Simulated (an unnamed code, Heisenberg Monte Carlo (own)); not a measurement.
**Au/1 ML Co on Au(111), hcp site, 2 substrate layers, relaxed: checking a spin model with pencil and paper**

Task: from a short table of exchange couplings for Au/1 ML Co on Au(111), hcp site, 2 substrate layers, relaxed, derive the molecular field and what follows from it.

Program: the unnamed code. Level of theory: PBE; plane-wave spin-polarised DFT, collinear, PAW, exchange couplings from one run's states; PAW set soft_1. Results are calculated unless marked as measured.

In doubt: warnings of the run leave room for a lower electronic state (unnamed code), so energies may not be the lowest and differences between runs may mislead; couplings from runs with rigid moments are approximate, which bears on exchange couplings and what follows from them.

### Step 1. Starting point

The cell holds 4 atoms: 3 Au and 1 Co. Cell: a = 2.878 Å, b = 2.878 Å, c = 20.578 Å, α = 90.0°, β = 90.0°, γ = 120.0°. Relaxed from a cell built as: pseudomorphic film on a typed substrate lattice, hard-sphere layer spacings, unrelaxed, 14 A of vacuum. Vacuum lies along c.

### Step 2. The couplings

input.yaml

```yaml
crystal:
  lattice:
    - [2.87792491, -2.9e-07, 0.0]
    - [-1.4389622, 2.49235622, 0.0]
    - [0.0, 0.0, 20.578149]
  atoms:
    - { symbol: Au, position: [0.0, 0.0, 0.33303085] }
    - { symbol: Au, position: [0.66666667, 0.33333333, 0.45656933] }
    - { symbol: Co, position: [0.0, 0.0, 0.55936469], spin: 1.9 }
    - { symbol: Au, position: [0.66666667, 0.33333333, 0.66248613] }
magnetization:
  spin_polarized: true
kpoints:
  mp_grid: { grid: [16, 16, 1] }
  band_path:
    path:
      - [0.0, 0.0, 0.0]
      - [0.5000000007, -1.0e-10, 0.0]
      - [0.3333333338, 0.3333333328, 0.0]
      - [0.0, 0.0, 0.0]
    npoints: 11
hamiltonian:
  xc: pbe
  pseudopotentials: { kind: paw, paw: { folder: soft_1 } }
scf:
  occupations: { method: fermi_dirac, width: 0.15 }
  lower_state_search: "off"
output:
  write_bands: true
  eigenstates:
    nscf_kmesh: { grid: [22, 22, 1] }
    top_band: c74
    exchange_couplings: { magnetic: [{ species: Co }], moments: constrained }
checkpoint:
  read: ground.run
```

Started as:

```
dft run input.yaml --threads 4 --pin off --max-ram 8192MiB --backend cpu --events-out ev --progress --plain --runs-dir out
```

Numbers of over 12 decimals in the logs are rounded to 6 here.

The log of the run:

```text
[...]
k-point 0 ↑: bands = [... 33 lower, 3.3981, 3.3981, 3.7240, 3.7240, 3.9231, 3.9231, 4.6104, 5.9516, ... 6 higher]
  k-point 1 ↑: bands = [... 33 lower, 3.2706, 3.3879, 3.6684, 3.7355, 3.8612, 3.9340, 4.8818, 6.2751, ... 6 higher]
  k-point 2 ↑: bands = [... 33 lower, 3.1314, 3.3611, 3.6065, 3.7720, 3.9151, 3.9622, 5.4296, 7.0289, ... 6 higher]
  k-point 29 ↓: bands = [... 33 lower, 5.0786, 5.5396, 5.6540, 7.9098, 8.6891, 9.3323, 9.7767, 10.4495, ... 6 higher]
[key lines of the parts left out:]
SCF converged after 3 iterations
Magnetization: 1.9538 μB (37.9769 up, 36.0231 down)
Free energy (F): -44578.676938 eV
Fermi energy:    5.636693 eV
```

Run time: 4.1 min. Hardware: 4 threads of Intel Xeon Platinum 8223CL at 3.00GHz (Skylake/Cascade Lake), shared host; peak memory 2.8 GiB; 16 min of CPU time.

This run about the ferromagnetic state, at constrained moments, gave the couplings below. The convention is E = −Σ J_ij e_i·e_j over ordered pairs of unit vectors, so every pair counts twice and J > 0 favours parallel moments. The Co atoms that carry the moments see the same couplings, so one of them stands for all; s is +1 for neighbours whose moment is parallel in this state and −1 for opposed ones.

| distance (Å) | neighbours z | s | J (meV) |
| --- | --- | --- | --- |
| 2.88 | 6 | +1 | 15.3 |
| 4.98 | 6 | +1 | 2.04 |
| 5.76 | 6 | +1 | -1.46 |

Shells beyond 5.76 Å are left out: from this cut on the running sum stays, over the next shells, within 2.5 % of the sum out to 8.6 Å, so closeness to the program's value is partly built in; the exercise shows the formula.

### Step 3. Mean-field temperature

Replace the neighbours of one spin by their thermal mean, ⟨e_j⟩ = s_j m ẑ. Since each pair enters the energy twice, the spin feels E = −h e_z with h = 2 J₀ m and J₀ = Σ z s J. A classical unit vector in this field has m = L(h/k_BT), and the Langevin function starts as L(x) ≈ x/3. A solution with m ≠ 0 first appears where 2 J₀/(3 k_BT) = 1.

| distance (Å) | z × s × J | term (meV) | running J₀ (meV) | 2 J₀/3k_B (K) |
| --- | --- | --- | --- | --- |
| 2.88 | 6 × (+1) × (15.3) | 91.8 | 91.8 | 710 |
| 4.98 | 6 × (+1) × (2.04) | 12.2 | 104 | 805 |
| 5.76 | 6 × (+1) × (-1.46) | -8.76 | 95.3 | 737 |

With k_B = 0.08617 meV/K: T = 2 × 95.28 / (3 × 0.08617) = 737 K. The program, summing all shells, gives 719 K.

### Step 4. A magnon energy

A small precession e_i ∝ exp(iq·R_i) about the ferromagnet obeys ħω(q) = (2g/μ)[J(0) − J(q)], without damping, with g = 2, μ = 1.972 the moment in Bohr magnetons that a rotation carries, and J(q) = Σ J cos(q·R). At the point M, q = (0.500, 0.000, 0.000) in fractions of the reciprocal vectors:

| distance (Å) | z | Σ cos(q·R) | (z − Σ cos) × J (meV) |
| --- | --- | --- | --- |
| 2.88 | 6 | -2.00 | 122 |
| 4.98 | 6 | -2.00 | 16.3 |
| 5.76 | 6 | 6.00 | 0 |

The sum is 139 meV, so ħω = 4 × 138.7 / 1.972 = 281 meV. The program's branch has 275 meV there.

### Step 5. A check against total energies

The energy of a collinear order is −Σ z s J a spin, with the signs s of that order. Summed by program over every pair out to 8.6 Å, against the free energies of self-consistent runs at a smearing of 0.15 eV (meV a magnetic atom, above «ferro +»; q in fractions of the reciprocal vectors of the smallest cell):

| typed order | from the couplings | self-consistent | largest moment (μB) |
| --- | --- | --- | --- |
| antiferro q=(0,1/2,0) +− | 137 | 142 | 1.82 |

### Step 6. Results

```yaml
j0_from_the_table: 95.3 meV
mean_field_temperature_by_hand: 737 K
mean_field_temperature_of_the_program: 719 K
magnon_at_m_by_hand_and_by_the_program: 281 and 275 meV
```

The table gives J₀ = 95.3 meV and a mean-field temperature of 737 K, 2.5 % from the program's value. Summed by distance, the neighbours at 2.88 Å support the order most, with 91.8 meV. The negative terms, 1 of 3, work against the order and lower J₀ by 8.76 meV together. The couplings miss the energies of the other orders by up to 4 %; leaving out the last 1 Å of pairs moves the sums by up to 1.20 meV.

**Limits.** Isotropic couplings in fewer than three dimensions give no order above 0 K, so the mean-field number is a scale of the couplings and no transition. Couplings at another state differ pair by pair by 19 % of their summed size (both at rigid moments); this tests the other formula, not the couplings tabled. In sibling runs with other settings (the kind of rotation and strain; 7 of 7 at rigid moments) the mean-field temperature, where this order stays the lowest by its couplings, runs from 640 to 775 K. This exercise is set only for crystals whose listed pairs give the program's mean-field value within 4 %, so that agreement is no test of the method. Temperatures are for classical spins of fixed length. The program's own search for lower states was off in the run that this rests on.

[Logs and program files are shortened in this print: banners, set-up blocks, solver, clock and traceback lines can be left out without a mark of their own.]

[Logs are printed without paths, hosts, clocks, repeated set-up lines and the standing remarks that a program may print on its own settings, such as how far it seeks lower states.]

[Hosts, paths, dates, database ids (printed as entryN), source tags and the programs' standing remarks are cut or masked in the printed files.]

[Where a cell is said to come from a database of computed structures, the database is the Materials Project.]
